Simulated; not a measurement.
# TePtS monolayer, Janus: phonons and vibrational spectra, part 2 of 2

Aim: the phonons of TePtS monolayer, Janus at a cell relaxed beforehand at this level. After the zone centre comes a 6×6×1 q mesh on a 12×12×1 k mesh.

DFT LDA, scalar-relativistic, plane waves, PAW; PAW set soft_1.

So far. Step 2 (Zone-centre response): Before it was imposed, the acoustic sum rule was missed by 1.7e-5 eV/Å² and the charge sum rule by 7.5e-4 e. Small misses are needed for a sound result but don't prove that mesh and cutoff are converged. The lowest optical mode is real, 177 cm⁻¹.

## 3. Phonons on a q mesh

Stability and thermal properties need the whole zone. Linear response on a 6×6×1 q mesh gives force constants as far as a supercell of that size would, and the tensors from the zone-centre run are typed in so that the long-range dipole term is interpolated apart.

File input.yaml:

```yaml
crystal:
  lattice:
    - [3.7318271208, 0.0, 0.0]
    - [-1.8659135604, 3.2318570891, 0.0]
    - [0.0, 0.0, 30.0]
  atoms:
    - { symbol: Pt, position: [0.0, 0.0, 0.3351291675] }
    - { symbol: S, position: [0.3333333333, 0.6666666667, 0.3740054571] }
    - { symbol: Te, position: [0.6666666667, 0.3333333333, 0.287532042] }
  periodic: [true, true, false]
kpoints:
  mp_grid: { grid: [12, 12, 1] }
hamiltonian:
  xc: lda
  pseudopotentials: { kind: paw, paw: { folder: soft_1 }, xc_functional: pbe }
scf:
  occupations: { method: fixed }
output:
  eigenvalues: true
phonons:
  method: dfpt
  qmesh: [6, 6, 1]
  temperatures: { t_max: 1000, t_step: 50 }
  qpath:
    path:
      - [0.0, 0.0, 0.0]
      - [0.5, 0.0, 0.0]
      - [0.33333333, 0.33333333, 0.0]
      - [0.0, 0.0, 0.0]
    npoints: 10
  isolated: true
  non_analytic_term:
    high_frequency_dielectric_tensor: [[4.9031, 0.0, 0.0], [0.0, 4.9031, 0.0], [0.0, 0.0, 1.1659]]
    born_effective_charges:
      - { species: Pt, tensor: [[2.0747, 0.0, 0.0], [0.0, 2.0747, 0.0], [0.0, 0.0, -0.0367]] }
      - { species: S, tensor: [[-2.0211, 0.0, 0.0], [0.0, -2.0211, 0.0], [0.0, 0.0, 0.0053]] }
      - { species: Te, tensor: [[-0.0536, 0.0, 0.0], [0.0, -0.0536, 0.0], [0.0, 0.0, 0.0314]] }
    source: "zone-centre run at this cell"
```

On the command line:

```bash
> dft run input.yaml --threads 4 --pin off --max-ram 16384MiB --backend cpu --events-out ev --progress --plain --runs-dir out
```

Numbers of over 12 decimals in the logs are rounded to 6 here.

The log of the run:

```text
Warning: phonons: the dynamical matrix that this run interpolates holds no multipole term above the dipole-dipole one, and a site of this crystal is no centre of inversion, so its interpolated transverse optical and acoustic branches and sound speeds can stay off near Gamma, and the density of states and the thermodynamics with them. What a run solves at a wave vector of phonons.qpoints, Gamma apart, where the deck admits one, is free of this, and under fd what a larger phonons.supercell samples
[...]
Crystal: 3 atoms, lattice volume = 361.822 Å³
Basis set: ecut = 420 eV, 7109 PW (Γ), exchange–correlation on 50×50×432 points (8 copies of the dense FFT grid, shifted against one another)
Bands: 24, of which v1, the nominal top of the filled ones, is band 20 counted from 1 (19 counted from 0)
Symmetry: 6 space group operations
k-points: 19 of 144 (time reversal used)
[...]
SCF iter   1: F=—  HF=-19944.824046 eV  |F-HF|=—  |Δ(HF+E_count)|=         —  Δρ=3.25e-2  dr2=5.31e0  ethr=3.10e-3  ⟨swp⟩=7.9  Hψ=2624  notcnv=0  defer=37
[...]
SCF iter  16: F=-19943.777750 eV  HF=-19943.777750 eV  |F-HF|=8.73e-11  |Δ(HF+E_count)|=  1.46e-11  Δρ=1.34e-8  dr2=7.67e-13  ethr=1.00e-12  ⟨swp⟩=23.3  Hψ=4781  notcnv=0
SCF 1 converged in 16 iterations: F = -19943.777750 eV  dr2 = 7.67e-13
[...]
NSCF: frozen V_eff on 19 k-points
[...]
DFPT response loops at q = (0, 0, 0) (fractional): preconditioner auto → none (the input reference at scf.mixing.eps_inf says where Resta's filter doesn't serve); β = 0.50; Broyden in place of MSR1
[...]
SCF converged after 16 iterations
Free energy (F): -19943.777750 eV
[...]
Internal energy: -19943.777750 eV  (E = F + TS)
E sigma→0 (E₀):  -19943.777750 eV
Fermi energy:    -5.709638 eV
[...]
--- Band table (eV; the first three rows and the last of 19) ---
  k-point 0: bands = [... 16 lower, -7.5121, -6.2157, -5.7548, -5.7548, -2.6709 (-2.6709°), -2.6709 (-2.6709°), -1.7953, -0.6718]
  k-point 1: bands = [... 16 lower, -7.5918, -6.3187, -5.7733, -5.7671, -3.2545, -2.8209, -1.5790, -0.4489]
  k-point 2: bands = [... 16 lower, -7.9102, -6.4583, -5.9025, -5.7282, -4.2095, -3.0853, -1.1290, -0.1373]
  k-point 18: bands = [... 16 lower, -8.9713, -7.9399, -7.2154, -6.7571, -4.8563, -3.5340, -0.5340, 1.2702]
  ° read free of the cell's end (the report's vacuum.weakly_bound_levels)
--- Phonons (Γ-DFPT): 6 representative perturbations + reference (Σ response iterations 24) ---
  ASR residual: 3.422e-5 → 0.000e0 eV/Å²; symmetrization residual: 1.343e-5 eV/Å²
  ASR residual per site (eV/Å²): 2.72e-5 1.07e-5 3.42e-5
  Γ frequencies (cm⁻¹): 0.00 0.00 0.00 176.88 176.88 187.88 263.40 263.40 301.01
--- Phonons (arbitrary-q DFPT): 7 irreducible q on the 6×6×1 mesh ---
  q = [0.0000, 0.0000, 0.0000] (star 1, of the zone-centre solve; hermiticity 1.65e-6, symmetrization 5.16e-12): -0.00 -0.00 0.00 176.88 176.88 187.88 263.40 263.40 301.01
  q = [0.0000, 0.1667, 0.0000] (star 6, 9 solved perturbations on 78 of 144 k-point pairs; hermiticity 1.78e-6, symmetrization 1.97e-10): 17.45 39.09 61.96 179.34 181.82 189.45 258.50 274.41 295.09
[...]
q = [0.1667, 0.1667, 0.0000] (star 6, 6 solved perturbations in 666 linear systems a pass and spin channel, the states on 144 of 144 k-point pairs; hermiticity 1.45e-6, symmetrization 1.17e-10): 39.39 72.36 95.52 180.38 185.12 194.42 262.84 269.95 289.84
[...]
sum rule: each row above includes the acoustic sum rule's correction from the zone centre's row sums; it moved no ω² by more than (0.30 cm⁻¹)²
  mesh force constants: q→R imaginary residual 1.53e-18; ASR residual 3.422e-5 → 0.000e0 eV/Å²; symmetrization residual 2.487e-14 eV/Å²
  interpolated dispersion: 31 rows × 9 modes
  density of states and harmonic sums: on the 24×24×1 q-mesh, interpolated from the force constants of a 6×6×1 supercell (with the dipole–dipole term of supplied tensors)
  largest difference from the sums on the solved wave vectors: F 2.78e-2 eV, S 3.36e-5 and C_V 5.83e-6 eV/K
  zero-point energy: 0.099842 eV/cell   skipped modes (ω ≤ 0): 4, of them read as no rigid motion or as one in doubt: 1 (1.042e-2 modes/cell left out, lowest -2.00 cm⁻¹)   left out of the sums: 1.74e-3 of the cell's modes: C_V's classical limit lies that fraction below 3 k_B per atom; for a crystal, a wire or a layer, F and S can be off by more, and a phonons.interpolated_qmesh denser along its periods is the remedy for the sampling
```

It took 33 min on 4 threads of Arm Neoverse N1, shared host; peak memory 2.7 GiB; 2.2 h of CPU time.

This step gave:

```
sum-rule residual before enforcement                       : 3.42e-5 eV/Å²
lowest frequency on the path                               : -2.046 cm⁻¹
highest frequency on the path or at a solved wavevector    : 301.0 cm⁻¹
mean frequency                                             : 179.3 cm⁻¹
lowest mode on the q mesh (acoustic modes at Γ apart)      : 17.45 cm⁻¹
zero-point energy per atom                                 : 33.28 meV
heat capacity at 300 K                                     : 23.16 J/(mol atoms K)
vibrational entropy at 300 K                               : 33.84 J/(mol atoms K)
edges of the widest gap between branches, on path and mesh : 199.1, 253.4 cm⁻¹
```

Frequencies (cm⁻¹) solved at each irreducible wavevector; negative means imaginary. Frequencies by wavevector, by row:

```csv
q in reciprocal lattice units,star,mode 1,mode 2,mode 3,mode 4,mode 5,mode 6,mode 7,mode 8,mode 9
0 0 0,1,0,0,0,176.9,176.9,187.9,263.4,263.4,301
0 0.1667 0,6,17.4,39.1,62,179.3,181.8,189.4,258.5,274.4,295.1
0 0.3333 0,6,52.4,73.4,109.1,180.3,184.1,197.7,255.4,272.7,294.4
0 -0.5 0,3,72.1,87.2,126.5,178.4,187.3,199,253.4,265.8,297
0.1667 0.1667 0,6,39.4,72.4,95.5,180.4,185.1,194.4,262.8,269.9,289.8
0.1667 0.3333 0,12,64.9,98.6,119.8,180.7,186.9,197.8,260.4,265.9,289.4
0.3333 0.3333 0,2,70.1,115,120.5,179.5,192.6,195.5,263.2,265,284.7
```

Interpolated from a 6×6×1 q mesh, with the LO-TO term (at Γ the limit along the path; where Γ stands inside the path, tables give the limit on arrival). The phonon branches at the labelled points (cm⁻¹):

```csv
point,branch 1,branch 2,branch 3,branch 4,branch 5,branch 6,branch 7,branch 8,branch 9
Γ,0,0,0,177,177,188,263,263,301
halfway,35,58,88,181,183,194,256,275,294
M,72,87,126,178,187,199,253,266,297
halfway,70,101,124,182,187,198,260,265,289
K,70,115,120,180,193,196,263,265,285
halfway,39,72,96,180,185,194,263,270,290
Γ,0,0,0,177,177,188,263,263,301
```

The phonon branches as a text plot (rows in cm⁻¹):

```
    295 |***************************           ******************
    282 |                           ***********
    269 |********************************************************
    257 | ******************************   *******  ************
    244 |
    232 |
    219 |
    206 |
    194 |********************************************************
    181 |********************************************************
    168 |
    156 |
    143 |
    131 |                 *********
    118 |             ****         ***************
    105 |           **             ***       **   **
     93 |         **        *******            *******
     80 |             ******                          ***
     67 |       **  **  ***********************     **   **
     55 |     **  **  **                       *****  ***
     42 |   **  **  **                              **   ****
     30 |     ******                                  ***  **
     17 | ******                                         **  ***
      4 |*****                                             ******
         Γ                   M           K                      Γ
```

Tetrahedra on a 24×24×1 mesh, mean over bins of 5 cm-1. Interpolated from a 6×6×1 q mesh. The phonon density of states by wavenumber; read off at these points:

```csv
wavenumber (cm⁻¹),phonon density of states (1/cm⁻¹/cell)
-2,0.00254
8,0.00623
18,0.00967
28,0.0128
38,0.0162
52,0.0237
62,0.0352
68,0.0657
72,0.0279
82,0.0232
92,0.0260
102,0.0242
112,0.0294
122,0.0503
132,0
142,0
158,0
168,0
178,0.0865
182,0.201
188,0.121
198,0.141
208,0
218,0
228,0
238,0
248,0
262,0.119
272,0.0859
282,8.1e-4
292,0.105
302,0.00193
```

The partial phonon density of states has structure finer than the step of the table below, so its rows give means over 10 cm⁻¹, whole bins alone (the curve runs from -12.9 to 320 cm⁻¹). Peaks (cm⁻¹: height): Pt 66.7: 0.0280, 181.8: 0.0911, 196.5: 0.0463, 259.3: 0.0110; S 263.5: 0.110, 292.8: 0.0846; Te 66.7: 0.0209, 121.1: 0.0314, 181.8: 0.0948, 196.5: 0.0645.

Phonopy on the run's constants, 17x17x1 mesh, Gaussian sigma 2.4 cm-1. Interpolated from a 6×6×1 q mesh. Partial phonon density of states against wavenumber; means over each step; values in 1/cm⁻¹/cell:

```csv
wavenumber (cm⁻¹),Pt,S,Te
0,0.00217,3.7e-4,0.00146
10,0.00361,6.2e-4,0.00250
20,0.00572,9.9e-4,0.00407
30,0.00638,0.00110,0.00471
40,0.00977,0.00162,0.00734
50,0.0114,0.00178,0.00883
60,0.0174,0.00242,0.0134
70,0.0233,0.00280,0.0176
80,0.0107,0.00115,0.00967
90,0.0139,0.00117,0.0138
100,0.0108,8.2e-4,0.0127
110,0.0102,6.2e-4,0.0165
120,0.0123,3.2e-4,0.0260
130,0.00212,2.5e-5,0.00529
140,4.0e-7,0,1.2e-6
150,0,0,0
160,0,0,0
170,0.00170,2.6e-4,0.00216
180,0.0651,0.00635,0.0682
190,0.0435,0.00322,0.0479
200,0.0251,7.4e-4,0.0350
210,8.1e-5,2.0e-6,1.1e-4
220,0,0,0
230,0,0,0
240,1.5e-7,1.5e-6,0
250,0.00155,0.0118,1.6e-4
260,0.00902,0.0909,6.1e-4
270,0.00471,0.0710,4.8e-4
280,0.00128,0.0142,1.5e-4
290,0.00537,0.0647,8.2e-4
300,0.00223,0.0216,1.6e-4
310,1.1e-5,8.7e-5,2.0e-7
```

Harmonic thermodynamic functions per atom, from the density of states. Interpolated from a 6×6×1 q mesh. Thermodynamic functions, by row:

```csv
T (K),F_vib (meV/atom),S (J/mol-atom/K),C_V (J/mol-atom/K)
0,33.28,0,0
100,27.96,12.07,14.71
200,8.49,24.79,21.28
300,-22.15,33.84,23.16
400,-60.89,40.62,23.89
500,-105.9,45.99,24.25
600,-155.9,50.43,24.44
700,-210.2,54.21,24.56
800,-268.1,57.5,24.64
900,-329.2,60.4,24.7
1000,-393.2,63.01,24.73
```

Symmetry leaves 7 wavevectors to solve. The lowest mode among them, the acoustic zeros apart, lies at q = (0, 0.167, 0) and is real, 17.4 cm⁻¹.

## 4. Isotope substitution, element S, natural mass 32.06 amu

An isotope changes the mass and not the force constants, so no new electronic calculation is needed; the shifts show which modes move this element.

The same force constants with the mass of S changed from 32.060 to 33.968 u (phonopy, no LO-TO term). Both lists are sorted by frequency; levels can cross, so a row need not hold one and the same mode. Modes under 3 cm⁻¹ are left out. Isotope shifts, by row:

```csv
q,rank,natural mass (cm⁻¹),changed mass (cm⁻¹)
0 0 0,4,176.9,176.4
0 0 0,5,176.9,176.4
0 0 0,6,187.9,187.7
0 0 0,7,263.4,257.3
0 0 0,8,263.4,257.3
0 0 0,9,301,293.5
0 0.1667 0,1,17.45,17.4
0 0.1667 0,2,39.09,38.99
0 0.1667 0,3,61.96,61.82
0 0.1667 0,4,179.3,178.9
0 0.1667 0,5,181.8,181.6
0 0.1667 0,6,189.4,189.3
0 0.1667 0,7,258.5,252.3
0 0.1667 0,8,274.4,267.7
0 0.1667 0,9,295.1,287.6
0 0.3333 0,1,52.44,52.31
0 0.3333 0,2,73.4,73.28
0 0.3333 0,3,109.1,109
0 0.3333 0,4,180.3,179.9
0 0.3333 0,5,184.1,184
0 0.3333 0,6,197.7,197.7
0 0.3333 0,7,255.4,249.1
0 0.3333 0,8,272.7,265.3
0 0.3333 0,9,294.4,286.8
0 -0.5 0,1,72.12,72
0 -0.5 0,2,87.19,87.12
0 -0.5 0,3,126.5,126.5
0 -0.5 0,4,178.4,177.8
0 -0.5 0,5,187.3,187.2
0 -0.5 0,6,199,198.8
0 -0.5 0,7,253.4,247.2
0 -0.5 0,8,265.8,258.4
0 -0.5 0,9,297,289.2
```

A mode of this element alone would shift by -2.85 %. The highest zone-centre frequency without the field goes from 301.0 to 293.5 cm⁻¹ (-2.5 %). The product of the frequency ratios over all optical modes at Γ is 0.924; the product rule, (m/m′)^(3k/2) (M′/M)^(3/2) with k = 1 such atoms and M the mass of the cell, gives 0.924.

## 5. Another isotope, element Te, natural mass 127.6 amu

The same for Te, from 127.60 to 129.91 u.

A mode of this element alone would shift by -0.89 %. The highest zone-centre frequency without the field goes from 301.0 to 301.0 cm⁻¹ (+0.0 %). The product of the frequency ratios over all optical modes at Γ is 0.983; the product rule, (m/m′)^(3k/2) (M′/M)^(3/2) with k = 1 such atoms and M the mass of the cell, gives 0.983.

## 6. What came out

* space group (within 0.01 Å): P3m1
* area per atom: 4.02 Å²
* gap on the k-mesh: 0.853 eV
* highest optical mode at the zone centre (no LO-TO term): 301 cm⁻¹
* lowest optical zone-centre mode: 177 cm⁻¹
* largest Born charge (third of the trace): 1.37 e
* lowest mode on the q mesh (acoustic modes at Γ apart): 17.4 cm⁻¹
* highest frequency on the path or at a solved wavevector: 301 cm⁻¹
* zero-point energy per atom: 33.3 meV
* heat capacity at 300 K: 23.2 J/(mol atoms K)
* vibrational entropy at 300 K: 33.8 J/(mol atoms K)
* imaginary modes on the 6×6×1 q mesh: none

In words: The structure is a minimum as far as tested: no mode is imaginary at the 7 irreducible wavevectors of the 6×6×1 mesh, and the softest away from the acoustic zeros lies at 17 cm⁻¹. Without the field, the optical modes at Γ span 177 to 301 cm⁻¹. The highest mode in this list at Γ, 301.0 cm⁻¹, is mostly motion of S (88 % of the kinetic energy). The strongest infrared line is at 263 cm⁻¹. Averaged over orientations, the strongest Raman line at 532 nm and 300 K is at 301 cm⁻¹. The tensors are the static, non-resonant ones, while 532 nm light (2.33 eV) lies above the computed gap. On the path and the mesh, the widest gap between branches runs from 199 to 253 cm⁻¹. In a sheet or slab the interpolated bending branch near Γ is rough, since the rotational sum rule isn't imposed. Dielectric tensors refer to the cell with its vacuum. The program warns that the interpolation holds no quadrupole term, so branches close to Γ can be off in this crystal. Spin-orbit coupling is left out, which can matter for the heavy elements here. The PAW files were made for PBE and serve the other functionals too. The starting cell was built on a prototype and not taken from a measurement. These are harmonic frequencies at zero temperature: anharmonic shifts, linewidths and thermal expansion are left out.

[Logs are printed without paths, hosts, clocks, repeated set-up lines and the standing remarks that a program may print on its own settings, such as how far it seeks lower states.]

[Hosts, paths, dates, database ids (printed as entryN), source tags and the programs' standing remarks are cut or masked in the printed files.]
